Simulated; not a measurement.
# The gap of SrCaTi2O6 (perovskite [001] superlattice) (P4/mmm): a ladder of methods and an error budget, part 2 of 2

Aim: a best estimate of the quasiparticle gap of SrCaTi2O6 (perovskite [001] superlattice) (P4/mmm), with each correction and its cost laid out.

Density functionals, hybrids, G0W0, plane waves, PAW. Known limits of the many-body steps: not at the basis limit; no spin-orbit coupling; coarse k mesh.

So far. Step 4 (HSE06): The gap stands +1.59 eV against LDA. Step 5 (G0W0, 4×4×2 mesh, 55 empty bands, screening to 36 eV …): The gap on the mesh goes from 1.85 eV to 4.15 eV, a correction of +2.30 eV. Between the two edge states, bare exchange in place of the xc potential would open the gap by 12.82 eV, and correlation takes back 10.52 eV.

The structure was built from a prototype and need not be the compound's stable phase.

### Step 6. G0W0, 4×4×2 mesh, 217 empty bands, screening to 90 eV, PAW set soft_1 files

Level of this step: G0W0 on LDA, plane waves, PAW; PAW set soft_1.

Bands and screening cutoff are moved together, since each hides the error of the other.

Contents of input.yaml:

```yaml
crystal:
  lattice:
    - [3.8302279743, 0.0, 0.0]
    - [0.0, 3.8302279743, 0.0]
    - [0.0, 0.0, 7.6566011245]
  atoms:
    - { symbol: Sr, position: [0.0, 0.0, 0.126454763] }
    - { symbol: O, position: [0.5, 0.5, 0.1264469708] }
    - { symbol: Ti, position: [0.5, 0.5, 0.379478349] }
    - { symbol: O, position: [0.5, 0.0, 0.3818434934] }
    - { symbol: O, position: [0.0, 0.5, 0.3818434934] }
    - { symbol: Ca, position: [0.0, 0.0, 0.6264623602] }
    - { symbol: O, position: [0.5, 0.5, 0.6264495736] }
    - { symbol: Ti, position: [0.5, 0.5, 0.8734249172] }
    - { symbol: O, position: [0.5, 0.0, 0.8710418402] }
    - { symbol: O, position: [0.0, 0.5, 0.8710418402] }
kpoints:
  mp_grid: { grid: [4, 4, 2] }
hamiltonian:
  xc: lda
  pseudopotentials: { kind: paw, paw: { folder: soft_1 }, xc_functional: pbe }
scf:
  occupations: { method: fixed }
gw:
  n_empty_bands: 217
  ecut_chi: 90.0
  qp_bands: [v3, c3]
  qp_kpoints: band_edges
  screening: { model: contour_deformation }
```

The run is started by

```
> dft run input.yaml --threads 4 --pin off --max-ram 17510MiB --backend cpu --events-out ev --progress --plain --runs-dir out
```

Numbers of over 12 decimals in the logs are rounded to 6 here.

Output:

```text
[...]
Crystal: 10 atoms, lattice volume = 112.327 Å³
Basis set: ecut = 420 eV, 2153 PW (Γ)
Bands: 50, of which v1, the nominal top of the filled ones, is band 40 counted from 1 (39 counted from 0)
Symmetry: 8 space group operations
[...]
k-points: 12 of 32
[...]
SCF iter   1: F=—  HF=-13467.456380 eV  |F-HF|=—  |Δ(HF+E_count)|=         —  Δρ=5.40e-2  dr2=2.96e0  ethr=3.10e-3  ⟨swp⟩=4.8  Hψ=2138  notcnv=0  defer=66
[...]
SCF iter  10: F=-13466.734280 eV  HF=-13466.734280 eV  |F-HF|=1.20e-8  |Δ(HF+E_count)|=   1.62e-7  Δρ=7.92e-6  dr2=5.71e-8  ethr=1.25e-10  ⟨swp⟩=15.1  Hψ=3001  notcnv=0
SCF 1 converged in 10 iterations: F = -13466.734280 eV  dr2 = 5.71e-8
[...]
G₀W₀ screening: q 1/12
[... further progress lines ...]
SCF converged after 10 iterations
Free energy (F): -13466.734280 eV
[...]
Internal energy: -13466.734280 eV  (E = F + TS)
E sigma→0 (E₀):  -13466.734280 eV
Fermi energy:    9.852638 eV
[...]
--- Band table (eV; the first three rows and the last of 12) ---
  k-point 0: bands = [... 36 lower, 9.1270, 9.4809, 9.4820, 9.4820, 11.7016, 11.7039, 11.7039, 11.9101, ... 6 higher]
  k-point 1: bands = [... 36 lower, 9.2445, 9.2445, 9.2463, 9.2463, 11.7918, 11.8131, 12.8577, 12.8577, ... 6 higher]
  k-point 2: bands = [... 36 lower, 8.5256, 9.1332, 9.2481, 9.2484, 11.8039, 12.8977, 12.8979, 12.9799, ... 6 higher]
  k-point 11: bands = [... 36 lower, 9.1322, 9.1322, 9.7872, 9.8075, 14.1564, 14.1564, 14.1856, 14.1856, ... 6 higher]
[...]
0    38      9.4809   -26.6274     4.7229   -21.9009  0.7357     9.4773     9.4773  root
     0    39      9.4820   -26.6260     4.7224   -21.8998  0.7356     9.4783     9.4783  root
     0    40      9.4820   -26.6260     4.7224   -21.8998  0.7356     9.4783     9.4783  root
     0    41     11.7016   -12.5525    -6.2916   -20.5584  0.7506    13.4905    13.4159  root
     0    42     11.7039   -12.5663    -6.2845   -20.5638  0.7506    13.4913    13.4169  root
     0    43     11.7039   -12.5663    -6.2845   -20.5638  0.7506    13.4913    13.4169  root
     1    38      9.2445   -26.3581     4.6851   -21.6611  0.7337     9.2327     9.2327  root
     1    39      9.2463   -26.4281     4.7133   -21.6970  0.7339     9.2285     9.2285  root
     1    40      9.2463   -26.4281     4.7133   -21.6970  0.7339     9.2285     9.2285  root
     1    41     11.7918   -12.7055    -6.4057   -20.8465  0.7476    13.6077    13.5271  root
     1    42     11.8131   -12.7667    -6.4345   -20.9273  0.7468    13.6192    13.5392  root
     1    43     12.8577   -14.2358    -6.2529   -22.1863  0.7281    14.6403    14.5553  root
     2    38      9.1332   -25.1081     4.7257   -20.3080  0.7233     9.0586     9.0588  root
     2    39      9.2481   -26.3987     4.7025   -21.6808  0.7338     9.2327     9.2327  root
     2    40      9.2484   -26.3968     4.7005   -21.6815  0.7339     9.2336     9.2336  root
     2    41     11.8039   -12.7463    -6.4127   -20.8890  0.7472    13.6141    13.5339  root
     2    42     12.8977   -14.2276    -6.2580   -22.1741  0.7273    14.6706    14.5862  root
     2    43     12.8979   -14.2410    -6.2515   -22.1808  0.7274    14.6705    14.5862  root
     4    38      9.1308   -26.4043     4.7850   -21.5833  0.7329     9.0948     9.0948  root
     4    39      9.1319   -26.4051     4.7845   -21.5855  0.7328     9.0967     9.0967  root
     4    40      9.7523   -25.8680     4.7717   -21.0735  0.7278     9.7294     9.7294  root
     4    41     11.9107   -12.9602    -6.5552   -21.2658  0.7433    13.7459    13.6610  root
     4    42     13.8783   -14.9354    -6.9606   -23.6119  0.7015    15.7095    15.5942  root ?
     4    43     13.8794   -14.9266    -6.9702   -23.6121  0.7014    15.7101    15.5947  root ?
     8    38      9.1100   -25.1594     4.7689   -20.3049  0.7233     9.0244     9.0246  root
     8    39      9.1293   -25.1048     4.7247   -20.3047  0.7234     9.0538     9.0540  root
     8    40      9.8027   -25.9812     4.7827   -21.1772  0.7280     9.7813     9.7813  root
     8    41     12.9791   -14.2336    -6.5451   -22.5008  0.7234    14.7938    14.7012  root
     8    42     13.8799   -14.8567    -7.0389   -23.6214  0.7014    15.7232    15.6057  root ?
     8    43     13.9545   -13.5969    -7.3546   -22.6998  0.7069    15.8205    15.7027  root ?
    10    38      9.8498   -26.0946     4.7919   -21.2820  0.7283     9.8291     9.8291  root
    10    39      9.8526   -26.1011     4.7961   -21.2853  0.7282     9.8330     9.8330  root
    10    40      9.8526   -26.1011     4.7961   -21.2853  0.7282     9.8330     9.8330  root
    10    41     13.8844   -14.8114    -7.0978   -23.6425  0.7009    15.7365    15.6177  root ?
    10    42     13.8844   -14.8114    -7.0978   -23.6425  0.7009    15.7365    15.6177  root ?
    10    43     14.3085   -13.1926    -7.8409   -22.8101  0.6978    16.2140    16.0851  root ?
    11    38      9.1322   -25.0950     4.7495   -20.2618  0.7230     9.0484     9.0486  root
    11    39      9.7872   -25.9407     4.7734   -21.1480  0.7280     9.7678     9.7679  root
    11    40      9.8075   -26.0002     4.7833   -21.1917  0.7281     9.7823     9.7823  root
    11    41     14.1564   -14.3701    -7.4262   -23.5264  0.6965    16.0067    15.8865  root ?
    11    42     14.1564   -14.3701    -7.4262   -23.5264  0.6965    16.0067    15.8865  root ?
    11    43     14.1856   -14.6233    -7.4344   -23.7934  0.6941    16.0449    15.9214  root ?
```

Elapsed: 76 s, on 4 threads of Arm Neoverse V1, shared host; peak memory 1.3 GiB.

This step gave:

| Item | Value |
| --- | --- |
| bands summed | 257 |
| RPA ε∞ on this mesh (eigenvalues) | 6.815, 6.815, 6.825 |
| plane waves in the screening matrix | 203 |
| q-points in the mesh | 32 |
| G0W0 gap on the mesh | 3.583 eV |
| k of the valence top | -0.5, -0.5, 0 |
| k of the conduction bottom | 0, 0, 0 |
| starting gap on the mesh | 1.849 eV |
| Z at the valence top | 0.7282 |
| Z at the conduction bottom | 0.7506 |
| least direct G0W0 gap on the computed points | 3.932 eV |

Against the run with 4×4×2 mesh, 55 empty bands, screening to 36 eV, PAW set soft_1 files, the gap moves by −0.57 eV.

Limits: finite bands, cutoff and mesh; no spin-orbit coupling; coarse k mesh. v1 is the top filled band, c1 the lowest empty one. The levels before and after the correction (eV, zero at the valence-band top of each column):

```tsv
	conduction bottom	valence top
Kohn-Sham	1.85	0.00
G0W0	3.58	0.00
```

```tsv
	level	occupation	energy (eV)
Kohn-Sham	Γ v3-v1	2	-0.372
Kohn-Sham	Γ c1-c3	0	1.849
Kohn-Sham	(-0.5 -0.5 0) v3-v1	2	-0.003
Kohn-Sham	(-0.5 -0.5 0) c1-c2	0	4.032
Kohn-Sham	(-0.5 -0.5 0) c3	0	4.456
G0W0	Γ v3-v1	2	-0.356
G0W0	Γ c1-c3	0	3.583
G0W0	(-0.5 -0.5 0) v3-v1	2	-0.004
G0W0	(-0.5 -0.5 0) c1-c2	0	5.785
G0W0	(-0.5 -0.5 0) c3	0	6.252
```

The parts of the quasiparticle energy at the two band edges (eV; QP = start + Σx + Σc − Vxc):

```tsv
run	edge	start	Σx	Σc	Vxc	Z	QP
95 bands	valence top	9.85	-26.10	4.93	-21.29	0.74	9.97
95 bands	conduction bottom	11.70	-12.55	-5.59	-20.56	0.76	14.12
257 bands	valence top	9.85	-26.10	4.80	-21.29	0.73	9.83
257 bands	conduction bottom	11.70	-12.55	-6.29	-20.56	0.75	13.42
```

### Step 7. The ladder

Times are wall times on 4 threads of Arm Neoverse V1, shared host, good to a factor of about two. G0W0 rows are gaps on the mesh, lowered by the amount that the mesh misses the start's edges, a rough step that assumes the same correction there.

```tsv
level	gap (eV)	least direct gap (eV)	time
LDA	1.87	2.18	15 s
LDA+SOC	1.85	2.18	45 s
HSE06	3.45	3.77	57 s
G0W0@LDA (55 empty bands)	4.15	-	21 s
G0W0@LDA (217 empty bands)	3.58	-	76 s
```

### Step 8. Adding up the best estimate

```tsv
term	eV	running total (eV)
G0W0 on the mesh, top rung	3.583	3.583
to the limit, by a line in one over the bands through the two top rungs	−0.334	3.249
spin-orbit change, from LDA	−0.015	3.235
```

### Step 9. What came out

```yaml
lda_gap: 1.87 eV, indirect
hse06: 3.45 eV
g0w0_top_rung_on_the_mesh: 3.58 eV
best_estimate_g0w0_lda_with_spin_orbit_change: 3.23 eV
gw_settings_of_the_top_rung: 4×4×2 mesh, 217 empty bands, screening to 90 eV, PAW set soft_1 files
known_limits: one-shot GW, static lattice; one k mesh, untested; coarse k mesh
```

The best estimate for G0W0@LDA is 3.23 eV, indirect by LDA+SOC, against 1.85 eV at the start (both with spin-orbit coupling). The limit rests on the two highest rungs, unchecked by another pair. Among the functionals HSE06 comes nearest: +0.21 eV from the estimate without its spin-orbit term (3.25 eV). All runs took 3.6 min, 45 % of it in G0W0. The 4×4×2 mesh is coarse for this cell (its supercell is 15 Å along the shortest edge). The RPA ε∞ on it, from the LDA start, is 6.81 and 6.83; such meshes misread the long-range screening, most where the gap is narrow.

[Paths, hosts, dates, memory and timing lines, banners, echoed tables and standing remarks are left out of the program output.]

[Logs are printed without paths, hosts, clocks, repeated set-up lines and the standing remarks that a program may print on its own settings, such as how far it seeks lower states.]

[Runs of the session that timed out or met a known fault of the program may be left out.]

[Cells called generated may have been cut or substituted from an entry of the Crystallography Open Database or the Materials Project.]

[Hosts, paths, dates, database ids (printed as entryN), source tags and the programs' standing remarks are cut or masked in the printed files.]
